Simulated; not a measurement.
# A homologous series of junctions, from chain of 1 furan ring with thiolate ends, between Au (111) faces with adatoms

How fast does the conductance fall as the molecule grows?

Program: an electronic-structure code. Level of theory: DFT PBE, plane waves, PAW; relaxation of a junction, electrodes held but for their tips, in the first sound run; inputs show where later runs differ. Results are calculated unless marked as measured.

## 1. Starting point

The cell holds 83 atoms: 74 Au, 2 S, 4 C, 1 O and 2 H. Its edges and angles: a = 8.825 Å, b = 8.825 Å, c = 28.624 Å, α = 90.0°, β = 90.0°, γ = 60.0°. Electrodes: Au (111) 3x3 face with an adatom; the apex atoms were set 7.345 Å apart; the free molecule is Sc1ccc(S)o1. Regions: lower lead, 37 atoms (37 Au); bridge, 9 atoms (2 S, 4 C, 1 O and 2 H); upper lead, 37 atoms (37 Au). The structure is stacked along c, and the current runs across the ab planes.

## 2. Relaxing the junction, 83 atoms, molecule oligofuran 1, thiolate ends, units 1

The bridge and the electrodes' tips relax, while 72 atoms stay at the lead's spacing, so that the ends still repeat as a lead.

input.yaml

```yaml
crystal:
  lattice:
    - [8.8246926292, 0.0, 0.0]
    - [4.4123463146, 7.6424079975, 0.0]
    - [0.0, 0.0, 28.6243298305]
  atoms:
    - { symbol: Au, position: [0.722222222, 0.722222222, 0.0] }
    - { symbol: Au, position: [0.722222222, 0.055555556, 0.0] }
    - { symbol: Au, position: [0.722222222, 0.388888889, 0.0] }
    - { symbol: Au, position: [0.055555556, 0.722222222, 0.0] }
    - { symbol: Au, position: [0.055555556, 0.055555556, 0.0] }
    - { symbol: Au, position: [0.055555556, 0.388888889, 0.0] }
    - { symbol: Au, position: [0.388888889, 0.722222222, 0.0] }
    - { symbol: Au, position: [0.388888889, 0.055555556, 0.0] }
    - { symbol: Au, position: [0.388888889, 0.388888889, 0.0] }
    - { symbol: Au, position: [0.833333333, 0.833333333, 0.083906842] }
    - { symbol: Au, position: [0.833333333, 0.166666667, 0.083906842] }
    - { symbol: Au, position: [0.833333333, 0.5, 0.083906842] }
    - { symbol: Au, position: [0.166666667, 0.833333333, 0.083906842] }
    - { symbol: Au, position: [0.166666667, 0.166666667, 0.083906842] }
    - { symbol: Au, position: [0.166666667, 0.5, 0.083906842] }
    - { symbol: Au, position: [0.5, 0.833333333, 0.083906842] }
    - { symbol: Au, position: [0.5, 0.166666667, 0.083906842] }
    - { symbol: Au, position: [0.5, 0.5, 0.083906842] }
    - { symbol: Au, position: [0.944444444, 0.944444444, 0.167813684] }
    - { symbol: Au, position: [0.944444444, 0.277777778, 0.167813684] }
    - { symbol: Au, position: [0.944444444, 0.611111111, 0.167813684] }
    - { symbol: Au, position: [0.277777778, 0.944444444, 0.167813684] }
    - { symbol: Au, position: [0.277777778, 0.277777778, 0.167813684] }
    - { symbol: Au, position: [0.277777778, 0.611111111, 0.167813684] }
    - { symbol: Au, position: [0.611111111, 0.944444444, 0.167813684] }
    - { symbol: Au, position: [0.611111111, 0.277777778, 0.167813684] }
    - { symbol: Au, position: [0.611111111, 0.611111111, 0.167813684] }
    - { symbol: Au, position: [0.055555556, 0.055555556, 0.251720526] }
    - { symbol: Au, position: [0.055555556, 0.388888889, 0.251720526] }
    - { symbol: Au, position: [0.055555556, 0.722222222, 0.251720526] }
    - { symbol: Au, position: [0.388888889, 0.055555556, 0.251720526] }
    - { symbol: Au, position: [0.388888889, 0.388888889, 0.251720526] }
    - { symbol: Au, position: [0.388888889, 0.722222222, 0.251720526] }
    - { symbol: Au, position: [0.722222222, 0.055555556, 0.251720526] }
    - { symbol: Au, position: [0.722222222, 0.388888889, 0.251720526] }
    - { symbol: Au, position: [0.722222222, 0.722222222, 0.251720526] }
    - { symbol: Au, position: [0.5, 0.5, 0.329753889] }
    - { symbol: S, position: [0.252349066, 0.500000968, 0.357537985] }
    - { symbol: C, position: [0.297141388, 0.500001516, 0.416645791] }
    - { symbol: C, position: [0.200590437, 0.500001566, 0.45449342] }
    - { symbol: C, position: [0.293245673, 0.500001339, 0.49492203] }
    - { symbol: C, position: [0.441421061, 0.500001411, 0.47954024] }
    - { symbol: O, position: [0.443412778, 0.500001353, 0.431890871] }
    - { symbol: S, position: [0.607751157, 0.500001485, 0.512193392] }
    - { symbol: H, position: [0.078164366, 0.500001525, 0.453043576] }
    - { symbol: H, position: [0.255956669, 0.500001364, 0.530888715] }
    - { symbol: Au, position: [0.5, 0.5, 0.586339269] }
    - { symbol: Au, position: [0.277777778, 0.277777778, 0.664372632] }
    - { symbol: Au, position: [0.277777778, 0.611111111, 0.664372632] }
    - { symbol: Au, position: [0.277777778, 0.944444444, 0.664372632] }
    - { symbol: Au, position: [0.611111111, 0.277777778, 0.664372632] }
    - { symbol: Au, position: [0.611111111, 0.611111111, 0.664372632] }
    - { symbol: Au, position: [0.611111111, 0.944444444, 0.664372632] }
    - { symbol: Au, position: [0.944444444, 0.277777778, 0.664372632] }
    - { symbol: Au, position: [0.944444444, 0.611111111, 0.664372632] }
    - { symbol: Au, position: [0.944444444, 0.944444444, 0.664372632] }
    - { symbol: Au, position: [0.388888889, 0.388888889, 0.748279474] }
    - { symbol: Au, position: [0.388888889, 0.722222222, 0.748279474] }
    - { symbol: Au, position: [0.388888889, 0.055555556, 0.748279474] }
    - { symbol: Au, position: [0.722222222, 0.388888889, 0.748279474] }
    - { symbol: Au, position: [0.722222222, 0.722222222, 0.748279474] }
    - { symbol: Au, position: [0.722222222, 0.055555556, 0.748279474] }
    - { symbol: Au, position: [0.055555556, 0.388888889, 0.748279474] }
    - { symbol: Au, position: [0.055555556, 0.722222222, 0.748279474] }
    - { symbol: Au, position: [0.055555556, 0.055555556, 0.748279474] }
    - { symbol: Au, position: [0.5, 0.5, 0.832186316] }
    - { symbol: Au, position: [0.5, 0.833333333, 0.832186316] }
    - { symbol: Au, position: [0.5, 0.166666667, 0.832186316] }
    - { symbol: Au, position: [0.833333333, 0.5, 0.832186316] }
    - { symbol: Au, position: [0.833333333, 0.833333333, 0.832186316] }
    - { symbol: Au, position: [0.833333333, 0.166666667, 0.832186316] }
    - { symbol: Au, position: [0.166666667, 0.5, 0.832186316] }
    - { symbol: Au, position: [0.166666667, 0.833333333, 0.832186316] }
    - { symbol: Au, position: [0.166666667, 0.166666667, 0.832186316] }
    - { symbol: Au, position: [0.611111111, 0.611111111, 0.916093158] }
    - { symbol: Au, position: [0.611111111, 0.944444444, 0.916093158] }
    - { symbol: Au, position: [0.611111111, 0.277777778, 0.916093158] }
    - { symbol: Au, position: [0.944444444, 0.611111111, 0.916093158] }
    - { symbol: Au, position: [0.944444444, 0.944444444, 0.916093158] }
    - { symbol: Au, position: [0.944444444, 0.277777778, 0.916093158] }
    - { symbol: Au, position: [0.277777778, 0.611111111, 0.916093158] }
    - { symbol: Au, position: [0.277777778, 0.944444444, 0.916093158] }
    - { symbol: Au, position: [0.277777778, 0.277777778, 0.916093158] }
kpoints:
  mp_grid: { grid: [2, 2, 1] }
scf:
  occupations: { method: fermi_dirac, width: 0.1 }
hamiltonian:
  xc: pbe
relax:
  constraints:
    - { sites: [0, 1, 2, 3, 4, 5, 6, 7, 8, 9, 10, 11, 12, 13, 14, 15, 16, 17, 18, 19, 20, 21, 22, 23, 24, 25, 26, 27, 28, 29, 30, 31, 32, 33, 34, 35, 47, 48, 49, 50, 51, 52, 53, 54, 55, 56, 57, 58, 59, 60, 61, 62, 63, 64, 65, 66, 67, 68, 69, 70, 71, 72, 73, 74, 75, 76, 77, 78, 79, 80, 81, 82] }
  f_tol: 0.05
  max_steps: 35
```

Run with:

```console
dft run input.yaml --threads 16 --pin off --max-ram 61440MiB --backend cuda --events-out ev --progress --plain --runs-dir out --max-vram 78GiB
```

Numbers of over 12 decimals in the logs are rounded to 6 here.

Output:

```text
Engine: dft, aarch64-unknown-linux-gnu
Pseudopotentials: kind: paw
Pseudopotential: Au, paw, valence charge 19, recommended cutoff 420 eV (normal), Au.paw
Pseudopotential: S, paw, valence charge 6, recommended cutoff 420 eV (normal), S.paw
Pseudopotential: C, paw, valence charge 4, recommended cutoff 420 eV (normal), C.paw
Pseudopotential: O, paw, valence charge 6, recommended cutoff 420 eV (normal), O.paw
Pseudopotential: H, paw, valence charge 1, recommended cutoff 420 eV (normal), H.paw
Functional definition: PBE
  parameter kappa = 0.804
  parameter beta = 0.066725
  exchange = pbe_x(kappa = kappa, mu = beta*pi^2/3)
  correlation = pbe_c(beta = beta)
[...]
Crystal: 83 atoms, lattice volume = 1930.479 Å³
Basis set: ecut = 420 eV, 37781 PW (Γ), exchange–correlation on 120×120×384 points (8 copies of the dense FFT grid, shifted against one another)
Bands: 866, of which v1, the nominal top of the filled ones, is band 721 counted from 1 (720 counted from 0)
Symmetry: 1 space group operations
Space group: P1 (ITA 1), of the structure as read, at distance tolerance 1.2e-4 Å
k-points: 4
Non-local potential: Au, projectors of the file, l = 0: 3, l = 1: 2, l = 2: 2, l = 3: 1
Non-local potential: S, projectors of the file, l = 0: 2, l = 1: 2, l = 2: 2
Non-local potential: C, projectors of the file, l = 0: 2, l = 1: 2, l = 2: 1
Non-local potential: O, projectors of the file, l = 0: 2, l = 1: 2, l = 2: 1
Non-local potential: H, projectors of the file, l = 0: 2, l = 1: 1
PAW form: soft (Blöchl's): semilocal exchange-correlation on the pseudo side does not see the compensation charge
PAW one-centre angular grid: Au, 590 points (default); XC on 64 Gauss nodes
PAW one-centre angular grid: S, 110 points (default); XC on 64 Gauss nodes
PAW one-centre angular grid: C, 110 points (default); XC on 64 Gauss nodes
PAW one-centre angular grid: O, 110 points (default); XC on 64 Gauss nodes
PAW one-centre angular grid: H, 110 points (default); XC on 64 Gauss nodes
Initial density: superposition of atomic densities (neutral atoms: chi_scale 0, normalization atom), corrected by the library's trained network
Initial wavefunctions: pseudopotential atomic-orbital guess
[...]
Functional: x = pbe(κ = 0.804, μ = 0.219515), c = pbe(β = 0.066725)
SCF iter   1: F=—  HF=-976447.049810 eV  |F-HF|=—  |Δ(HF+E_count)|=         —  Δρ=6.15e-3  dr2=2.78e1  ethr=1.77e-3  ⟨swp⟩=6.0  Hψ=13122  notcnv=0  defer=178
preconditioner: auto → LDOS  [metal: Δε(μ)=0.110 eV  Ē_g=9.291 eV  σ=0.100 eV  W_gap=0.26  n_scr=586 (ndim 8)  ℏωp=24.6 eV  f_vac=0.246  D(μ)=40.16/eV (n_scr^D=250)  β→1.0]
SCF iter   2: F=—  HF=-976447.049639 eV  |F-HF|=—  |Δ(HF+E_count)|=   1.72e-4  Δρ=7.44e-3  dr2=9.58e0  ethr=1.77e-3  ⟨swp⟩=1.2  Hψ=3985  notcnv=0  defer=374
[...]
SCF iter   9: F=-976446.567038 eV  HF=-976446.567082 eV  |F-HF|=4.44e-5  |Δ(HF+E_count)|=   8.54e-6  Δρ=1.97e-5  dr2=4.66e-5  ethr=4.33e-9  ⟨swp⟩=3.0  Hψ=8077  notcnv=0
SCF 1 converged in 9 iterations: F = -976446.567038 eV  dr2 = 4.66e-5
  greatest PAW one-centre occupation: 1.000 electrons in one spin orbital (limit 2), on the Au atom at site 48 (counted from 0), in its partial waves of l = 0
relax step   1: F+E_penalty+E_count = -976446.56703799 eV  Δ(F+E_penalty+E_count) = +0.000e0 eV  max|allowed force component| = 1.295e0 eV/Å  Δτ_max = 0.0000 Å  (9 SCF iters, dr2 threshold 6.25e-5 eV, accepted)
[...]
preconditioner: auto → LDOS  [metal: Δε(μ)=0.074 eV  Ē_g=9.349 eV  σ=0.100 eV  W_gap=0.18  n_scr=586 (ndim 8)  ℏωp=24.6 eV  f_vac=0.247  D(μ)=38.40/eV (n_scr^D=226)  β→1.0]
[...]
SCF 2 converged in 8 iterations: F = -976446.734508 eV  dr2 = 4.18e-5
  greatest PAW one-centre occupation: 1.000 electrons in one spin orbital (limit 2), on the Au atom at site 34 (counted from 0), in its partial waves of l = 0
relax step   2: F+E_penalty+E_count = -976446.73450838 eV  Δ(F+E_penalty+E_count) = -1.675e-1 eV  max|allowed force component| = 1.136e0 eV/Å  Δτ_max = 0.1915 Å  (8 SCF iters, dr2 threshold 1.00e-4 eV, accepted)
[...]
SCF 3 converged in 7 iterations: F = -976446.862058 eV  dr2 = 2.71e-5
relax step   3: F+E_penalty+E_count = -976446.86205834 eV  Δ(F+E_penalty+E_count) = -1.275e-1 eV  max|allowed force component| = 7.409e-1 eV/Å  Δτ_max = 0.0745 Å  (7 SCF iters, dr2 threshold 8.06e-5 eV, accepted)
[...]
relax step   8: F+E_penalty+E_count = -976446.89955973 eV  Δ(F+E_penalty+E_count) = -1.189e-3 eV  max|allowed force component| = 6.826e-2 eV/Å  Δτ_max = 0.0695 Å  (9 SCF iters, accepted)
[...]
relax step  13: F+E_penalty+E_count = -976446.91164283 eV  Δ(F+E_penalty+E_count) = -3.164e-3 eV  max|allowed force component| = 2.721e-1 eV/Å  Δτ_max = 0.1169 Å  (5 SCF iters, dr2 threshold 6.33e-5 eV, accepted)
[...]
relax step  18: F+E_penalty+E_count = -976446.93418202 eV  Δ(F+E_penalty+E_count) = -4.544e-3 eV  max|allowed force component| = 1.201e-1 eV/Å  Δτ_max = 0.1941 Å  (8 SCF iters, dr2 threshold 4.91e-6 eV, accepted)
[...]
relax step  23: F+E_penalty+E_count = -976446.94447513 eV  Δ(F+E_penalty+E_count) = -2.219e-3 eV  max|allowed force component| = 5.130e-2 eV/Å  Δτ_max = 0.1975 Å  (10 SCF iters, accepted)
[...]
SCF 26 converged in 7 iterations: F = -976446.947517 eV  dr2 = 1.91e-6
[...]
relax step  28: F+E_penalty+E_count = -976446.94849878 eV  Δ(F+E_penalty+E_count) = -3.238e-4 eV  max|allowed force component| = 7.792e-2 eV/Å  Δτ_max = 0.0415 Å  (6 SCF iters, dr2 threshold 4.81e-6 eV, accepted)
[...]
SCF 31 converged in 9 iterations: F = -976446.949588 eV  dr2 = 2.06e-8
[...]
- { symbol: Au, position: [0.277778, 0.277777778, 0.167813684] }
    - { symbol: Au, position: [0.277778, 0.611111111, 0.167813684] }
    - { symbol: Au, position: [0.611111, 0.944444, 0.167813684] }
    - { symbol: Au, position: [0.611111, 0.277777778, 0.167813684] }
    - { symbol: Au, position: [0.611111111, 0.611111111, 0.167813684] }
    - { symbol: Au, position: [0.055555556, 0.055556, 0.251721] }
    - { symbol: Au, position: [0.055556, 0.388889, 0.251721] }
    - { symbol: Au, position: [0.055556, 0.722222222, 0.251721] }
    - { symbol: Au, position: [0.388889, 0.055556, 0.251721] }
    - { symbol: Au, position: [0.388889, 0.388889, 0.251721] }
    - { symbol: Au, position: [0.388889, 0.722222222, 0.251721] }
    - { symbol: Au, position: [0.722222222, 0.055556, 0.251721] }
    - { symbol: Au, position: [0.722222, 0.388889, 0.251721] }
    - { symbol: Au, position: [0.722222, 0.722222222, 0.251721] }
    - { symbol: Au, position: [0.497183, 0.495363, 0.326957] }
    - { symbol: S, position: [0.248319, 0.552463, 0.370581] }
    - { symbol: C, position: [0.270528, 0.622317, 0.423673] }
    - { symbol: C, position: [0.146906, 0.738408, 0.455808] }
    - { symbol: C, position: [0.238933, 0.736885, 0.495544] }
    - { symbol: C, position: [0.417027, 0.620197, 0.486815] }
    - { symbol: O, position: [0.435410, 0.551988, 0.442678] }
    - { symbol: S, position: [0.603305, 0.550347, 0.518445] }
    - { symbol: H, position: [0.00692331, 0.813671, 0.449683] }
    - { symbol: H, position: [0.187326, 0.810331, 0.527662] }
    - { symbol: Au, position: [0.510099, 0.497590, 0.589157] }
    - { symbol: Au, position: [0.277778, 0.277777778, 0.664373] }
    - { symbol: Au, position: [0.277778, 0.611111111, 0.664373] }
    - { symbol: Au, position: [0.277778, 0.944444, 0.664373] }
    - { symbol: Au, position: [0.611111, 0.277777778, 0.664373] }
    - { symbol: Au, position: [0.611111111, 0.611111111, 0.664373] }
    - { symbol: Au, position: [0.611111, 0.944444, 0.664373] }
    - { symbol: Au, position: [0.944444, 0.277777778, 0.664373] }
    - { symbol: Au, position: [0.944444, 0.611111111, 0.664373] }
    - { symbol: Au, position: [0.944444444, 0.944444, 0.664373] }
    - { symbol: Au, position: [0.388889, 0.388889, 0.748279474] }
    - { symbol: Au, position: [0.388889, 0.722222222, 0.748279474] }
    - { symbol: Au, position: [0.388889, 0.055556, 0.748279474] }
    - { symbol: Au, position: [0.722222, 0.388889, 0.748279474] }
    - { symbol: Au, position: [0.722222, 0.722222222, 0.748279474] }
    - { symbol: Au, position: [0.722222222, 0.055556, 0.748279474] }
    - { symbol: Au, position: [0.055556, 0.388889, 0.748279474] }
    - { symbol: Au, position: [0.055556, 0.722222222, 0.748279474] }
    - { symbol: Au, position: [0.055555556, 0.055556, 0.748279474] }
    - { symbol: Au, position: [0.500000, 0.500000, 0.832186316] }
    - { symbol: Au, position: [0.500000, 0.833333, 0.832186316] }
    - { symbol: Au, position: [0.500000, 0.166667, 0.832186316] }
    - { symbol: Au, position: [0.833333, 0.500000, 0.832186316] }
    - { symbol: Au, position: [0.833333333, 0.833333, 0.832186316] }
    - { symbol: Au, position: [0.833333, 0.166667, 0.832186316] }
    - { symbol: Au, position: [0.166667, 0.500000, 0.832186316] }
    - { symbol: Au, position: [0.166667, 0.833333, 0.832186316] }
    - { symbol: Au, position: [0.166667, 0.166667, 0.832186316] }
    - { symbol: Au, position: [0.611111111, 0.611111111, 0.916093] }
    - { symbol: Au, position: [0.611111, 0.944444, 0.916093] }
    - { symbol: Au, position: [0.611111, 0.277777778, 0.916093] }
    - { symbol: Au, position: [0.944444, 0.611111111, 0.916093] }
    - { symbol: Au, position: [0.944444444, 0.944444, 0.916093] }
    - { symbol: Au, position: [0.944444, 0.277777778, 0.916093] }
    - { symbol: Au, position: [0.277778, 0.611111111, 0.916093] }
    - { symbol: Au, position: [0.277778, 0.944444, 0.916093] }
    - { symbol: Au, position: [0.277778, 0.277777778, 0.916093] }
```

The job ended after 59 s (1 × NVIDIA GB200 with 16 threads of Arm Neoverse V2, shared host; peak memory 1.8 GiB; 2.9 min of CPU time).

The steps of the relaxation (22 of 31):

| step | energy less that of the first step (eV) | largest force component (eV/Å) |
| --- | --- | --- |
| 1 | 0.0000 | 1.2946 |
| 2 | -0.1675 | 1.1357 |
| 4 | -0.2736 | 1.6033 |
| 5 | -0.3241 | 0.0866 |
| 7 | -0.3313 | 0.0556 |
| 8 | -0.3325 | 0.0683 |
| 10 | -0.3356 | 0.0571 |
| 11 | -0.3386 | 0.1288 |
| 12 | -0.3414 | 0.2515 |
| 14 | -0.3492 | 0.2840 |
| 15 | -0.3521 | 0.2796 |
| 17 | -0.3626 | 0.1268 |
| 18 | -0.3671 | 0.1201 |
| 20 | -0.3715 | 0.1487 |
| 21 | -0.3752 | 0.0339 |
| 22 | -0.3752 | 0.0337 |
| 24 | -0.3786 | 0.1159 |
| 25 | -0.3795 | 0.1039 |
| 27 | -0.3811 | 0.1003 |
| 28 | -0.3815 | 0.0779 |
| 30 | -0.3823 | 0.0405 |
| 31 | -0.3825 | 0.0307 |

Relaxation step 4 was tried and not accepted.

The atoms that moved most (Å):

| atom | dx | dy | dz | length |
| --- | --- | --- | --- | --- |
| H45 | 0.755 | 2.397 | -0.096 | 2.515 |
| H46 | 0.764 | 2.372 | -0.092 | 2.493 |
| C40 | 0.578 | 1.822 | 0.038 | 1.912 |
| C41 | 0.566 | 1.810 | 0.018 | 1.897 |
| C39 | 0.305 | 0.935 | 0.201 | 1.004 |
| C42 | 0.315 | 0.919 | 0.208 | 0.993 |
| S38 | 0.196 | 0.401 | 0.373 | 0.582 |
| O43 | 0.159 | 0.397 | 0.309 | 0.528 |

Numbers from this step:

```yaml
energy_at_zero_smearing: -976446.3155 eV
```

The largest force component on a free atom ends at 0.031 eV/Å, under the limit of 0.05. The apex atoms end 7.51 Å apart, and their nearest bridge atoms lie at 2.35 Å (Au–S) and 2.32 Å (Au–S).

[end of part 1 of 4]

[Logs are printed without paths, hosts, clocks, repeated set-up lines and the standing remarks that a program may print on its own settings, such as how far it seeks lower states.]

[Hosts, paths, dates, database ids (printed as entryN), source tags and the programs' standing remarks are cut or masked in the printed files.]
